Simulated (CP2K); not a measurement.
# Core excitations of 2-carboxyfuran, part 3 of 3

Wanted: line positions and strengths at the O K edge of 2-carboxyfuran.

CP2K 2026.2; core excitations of 2-carboxyfuran by linear-response TDDFT with core-valence separation.

So far. Step 5 (Another functional, O K edge): Against PBEh(45%) in aug-cc-pVDZ, the leading lines move by +5.85 eV (O1, to 532.89), +6.65 eV (O3, to 536.87) and +6.21 eV (O8, to 536.36); the strength of O1's goes from 0.0352 to 0.0414. The next line of O1 over the strength cut lies 5.15 eV higher, against 4.13. Step 6 (GW2X on another functional, O K edge): Against PBEh(45%) in aug-cc-pVDZ, the leading lines move by +3.24 eV (O1, to 530.28), +4.57 eV (O3, to 534.79) and +3.33 eV (O8, to 533.48).

**7. Another basis, O K edge**

Level of this step: core excitations by linear-response TDDFT with core-valence separation, all-electron GAPW, PBEh(45%) (CP2K).

Changed: basis from aug-cc-pVDZ to 6-31G*.

run.inp reads:

```
&GLOBAL
  PROJECT mol
  RUN_TYPE ENERGY
  PRINT_LEVEL LOW
  PREFERRED_DIAG_LIBRARY SCALAPACK
&END GLOBAL
&FORCE_EVAL
  &DFT
    BASIS_SET_FILE_NAME EMSL_BASIS_SETS
    POTENTIAL_FILE_NAME POTENTIAL
    AUTO_BASIS RI_XAS MEDIUM
    CHARGE 0
    &MGRID
      CUTOFF 300
      REL_CUTOFF 50
      NGRIDS 5
    &END MGRID
    &QS
      METHOD GAPW
    &END QS
    &POISSON
      PERIODIC NONE
      PSOLVER WAVELET
    &END POISSON
    &SCF
      SCF_GUESS ATOMIC
      EPS_SCF 1.0E-07
      MAX_SCF 60
    &END SCF
    &XC
      &XC_FUNCTIONAL
        &HYB_GGA_XC_PBEH
          _BETA 0.45
        &END HYB_GGA_XC_PBEH
      &END XC_FUNCTIONAL
      &HF
        FRACTION 0.45
        &MEMORY
          MAX_MEMORY 4800
        &END MEMORY
      &END HF
    &END XC
    &XAS_TDP
      &DONOR_STATES
        DEFINE_EXCITED BY_INDEX
        ATOM_LIST 1 3 8
        STATE_TYPES 1s 1s 1s
        N_SEARCH 8
        LOCALIZE
      &END DONOR_STATES
      TAMM_DANCOFF T
      N_EXCITED 30
      GRID O 150 200
      &KERNEL
        RI_REGION 3
        &XC_FUNCTIONAL
          &HYB_GGA_XC_PBEH
            _BETA 0.45
          &END HYB_GGA_XC_PBEH
        &END XC_FUNCTIONAL
        &EXACT_EXCHANGE
          FRACTION 0.45
        &END EXACT_EXCHANGE
      &END KERNEL
    &END XAS_TDP
    &LOCALIZE
    &END LOCALIZE
  &END DFT
  &SUBSYS
    &CELL
      ABC 15 15 15
      PERIODIC NONE
    &END CELL
    &TOPOLOGY
      &CENTER_COORDINATES
      &END CENTER_COORDINATES
    &END TOPOLOGY
    &COORD
      O     2.250604   -0.720941    1.379978
      C     1.714581   -0.236161    0.396987
      O     2.427639    0.254635   -0.668884
      C     0.279727   -0.092960    0.174187
      C    -0.460886    0.416671   -0.867367
      C    -1.827888    0.283408   -0.495225
      C    -1.828004   -0.298140    0.747180
      O    -0.554596   -0.536833    1.176633
      H     3.365734    0.119733   -0.422887
      H    -0.054802    0.829961   -1.783457
      H    -2.699343    0.578378   -1.068593
      H    -2.612766   -0.597750    1.431447
    &END COORD
    &KIND O
      BASIS_SET 6-31G*
      POTENTIAL ALL
    &END KIND
    &KIND C
      BASIS_SET 6-31G*
      POTENTIAL ALL
    &END KIND
    &KIND H
      BASIS_SET 6-31G*
      POTENTIAL ALL
    &END KIND
  &END SUBSYS
&END FORCE_EVAL
```

The run is started by

```
> OMP_NUM_THREADS=2 cp2k.psmp -i run.inp -o run.out
```

Numbers of over 12 decimals in the logs are rounded to 6 here.

The log of the run:

```text
 [... SCF ...]
 Total energy:                                              -418.141405
 [...]
  # Start of calculations for donor state of type 1s for atom   3 of kind O
    The following localized MO(s) have been associated with the donor state(s)
    based on the overlap with the components of a minimal STO basis:
                                             Spin   MO index     overlap(sum)
                                                1          2          0.99832
[...]
Mulliken population analysis retricted to the associated MO(s) yields:
                                                  Spin  MO index     charge
                                                     1         3      0.998
    Calculations done:
    First singlet XAS excitation energy (eV):                527.074354
  !===========================================================================!
  !     End of TDDFPT driven X-rays absorption spectroscopy calculations      !
  !===========================================================================!
 ENERGY| Total FORCE_EVAL ( QS ) energy [hartree]           -418.141405
```

Elapsed: 94 s, on 2 threads of Arm Neoverse N1, shared host; peak memory 1.8 GiB.

Against PBEh(45%) in aug-cc-pVDZ, the leading lines move by +0.03 eV (O1, to 527.07), +0.05 eV (O3, to 530.27) and +0.06 eV (O8, to 530.21). The next line of O1 over the strength cut lies 5.34 eV higher, against 4.13.

| atom | energy (eV) | states | strength, one atom |
| --- | --- | --- | --- |
| O1 (bonded to C) | 527.07 | 1 | 0.0351 |
|  | 532.41 | 1 | 0.0033 |
|  | 533.05 | 1 | 0.0075 |
|  | 534.53 | 1 | 0.0116 |
| O3 (bonded to C and H) | 530.27 | 1 | 0.0113 |
|  | 531.88 | 1 | 0.0310 |
|  | 534.19 | 1 | 0.0023 |
|  | 534.72 | 1 | 0.0413 |
| O8 (bonded to 2 C) | 530.21 | 1 | 0.0248 |
|  | 534.10 | 1 | 0.0023 |
|  | 534.55 | 1 | 0.0228 |
|  | 535.07 | 1 | 0.0502 |

**8. Full TDDFT, O K edge**

Changed: the Tamm–Dancoff approximation dropped. The orbitals of the earlier run with this functional and basis are copied in, so most of the SCF is skipped.

run.inp reads:

```
&GLOBAL
  PROJECT mol
  RUN_TYPE ENERGY
  PRINT_LEVEL LOW
  PREFERRED_DIAG_LIBRARY SCALAPACK
&END GLOBAL
&FORCE_EVAL
  &DFT
    BASIS_SET_FILE_NAME EMSL_BASIS_SETS
    POTENTIAL_FILE_NAME POTENTIAL
    AUTO_BASIS RI_XAS MEDIUM
    CHARGE 0
    &MGRID
      CUTOFF 300
      REL_CUTOFF 50
      NGRIDS 5
    &END MGRID
    &QS
      METHOD GAPW
    &END QS
    &POISSON
      PERIODIC NONE
      PSOLVER WAVELET
    &END POISSON
    &SCF
      SCF_GUESS RESTART
      EPS_SCF 1.0E-07
      MAX_SCF 60
    &END SCF
    &XC
      &XC_FUNCTIONAL
        &HYB_GGA_XC_PBEH
          _BETA 0.45
        &END HYB_GGA_XC_PBEH
      &END XC_FUNCTIONAL
      &HF
        FRACTION 0.45
        &MEMORY
          MAX_MEMORY 4800
        &END MEMORY
      &END HF
    &END XC
    &XAS_TDP
      &DONOR_STATES
        DEFINE_EXCITED BY_INDEX
        ATOM_LIST 1 3 8
        STATE_TYPES 1s 1s 1s
        N_SEARCH 8
        LOCALIZE
      &END DONOR_STATES
      TAMM_DANCOFF F
      N_EXCITED 30
      GRID O 150 200
      &KERNEL
        RI_REGION 3
        &XC_FUNCTIONAL
          &HYB_GGA_XC_PBEH
            _BETA 0.45
          &END HYB_GGA_XC_PBEH
        &END XC_FUNCTIONAL
        &EXACT_EXCHANGE
          FRACTION 0.45
        &END EXACT_EXCHANGE
      &END KERNEL
    &END XAS_TDP
    &LOCALIZE
    &END LOCALIZE
  &END DFT
  &SUBSYS
    &CELL
      ABC 15 15 15
      PERIODIC NONE
    &END CELL
    &TOPOLOGY
      &CENTER_COORDINATES
      &END CENTER_COORDINATES
    &END TOPOLOGY
    &COORD
      O     2.250604   -0.720941    1.379978
      C     1.714581   -0.236161    0.396987
      O     2.427639    0.254635   -0.668884
      C     0.279727   -0.092960    0.174187
      C    -0.460886    0.416671   -0.867367
      C    -1.827888    0.283408   -0.495225
      C    -1.828004   -0.298140    0.747180
      O    -0.554596   -0.536833    1.176633
      H     3.365734    0.119733   -0.422887
      H    -0.054802    0.829961   -1.783457
      H    -2.699343    0.578378   -1.068593
      H    -2.612766   -0.597750    1.431447
    &END COORD
    &KIND O
      BASIS_SET aug-cc-pVDZ
      POTENTIAL ALL
    &END KIND
    &KIND C
      BASIS_SET aug-cc-pVDZ
      POTENTIAL ALL
    &END KIND
    &KIND H
      BASIS_SET aug-cc-pVDZ
      POTENTIAL ALL
    &END KIND
  &END SUBSYS
&END FORCE_EVAL
```

The log of the run:

```text
 [... SCF ...]
 Total energy:                                              -418.212875
 [...]
  # Start of calculations for donor state of type 1s for atom   3 of kind O
    The following localized MO(s) have been associated with the donor state(s)
    based on the overlap with the components of a minimal STO basis:
                                             Spin   MO index     overlap(sum)
                                                1          2          0.99636
[...]
Mulliken population analysis retricted to the associated MO(s) yields:
                                                  Spin  MO index     charge
                                                     1         3      0.996
    Calculations done:
    First singlet XAS excitation energy (eV):                527.044401
  !===========================================================================!
  !     End of TDDFPT driven X-rays absorption spectroscopy calculations      !
  !===========================================================================!
 ENERGY| Total FORCE_EVAL ( QS ) energy [hartree]           -418.212875
```

Run time: 62 s. Hardware: 2 threads; peak memory 2.9 GiB.

Against PBEh(45%) in aug-cc-pVDZ, the leading lines stay where they were.

**9. The O K edge level by level**

| level | exact exchange (%) | O1 (eV) | O3 (eV) | O8 (eV) |
| --- | --- | --- | --- | --- |
| PBEh(45%) | 45 | 527.04 | 530.22 | 530.15 |
| PBEh(60%) | 60 | 532.89 | 536.87 | 536.36 |
| PBEh(45%) + GW2X | 45 | 531.75 | 535.46 | 534.62 |
| PBEh(60%) + GW2X | 60 | 530.28 | 534.79 | 533.48 |

Leading lines.

**10. Summary of results**

- O 1s ionisation energy, PBEh(45%) + GW2X: O1 537.68, O3 539.80 and O8 540.02 eV
- O K edge, leading lines, PBEh(45%) + GW2X: O1 531.75 eV, O3 535.46 eV and O8 534.62 eV

**Reading.** With GW2X the ionisation energy of O1 follows the functional less (537.68 and 537.80 eV) than the term value does (5.93 and 7.52 eV). At the O K edge the leading line of O1 moves from 527.0 eV (PBEh(45%)) to 532.9 eV (PBEh(60%)); with GW2X it lies at 531.8 eV (PBEh(45%)) and 530.3 eV (PBEh(60%)). At PBEh(45%) + GW2X the leading lines run from O1 (bonded to C) to O3 (bonded to C and H) over 3.71 eV. Lines are vertical, at one geometry, with no vibrational structure. GW2X ionisation energies and lines can be off by 1 to 2 eV either way, and a good line position may hide errors that cancel. These values hold no scalar relativity, about 0.4 eV for O 1s. Rydberg lines, and the discretised continuum above threshold, depend on the basis and the box.

[Banner, clock and machine lines of the logs are left out without a mark of their own.]

[Logs are printed without paths, hosts, clocks, repeated set-up lines and the standing remarks that a program may print on its own settings, such as how far it seeks lower states.]

[Hosts, paths, dates, database ids (printed as entryN), source tags and the programs' standing remarks are cut or masked in the printed files.]
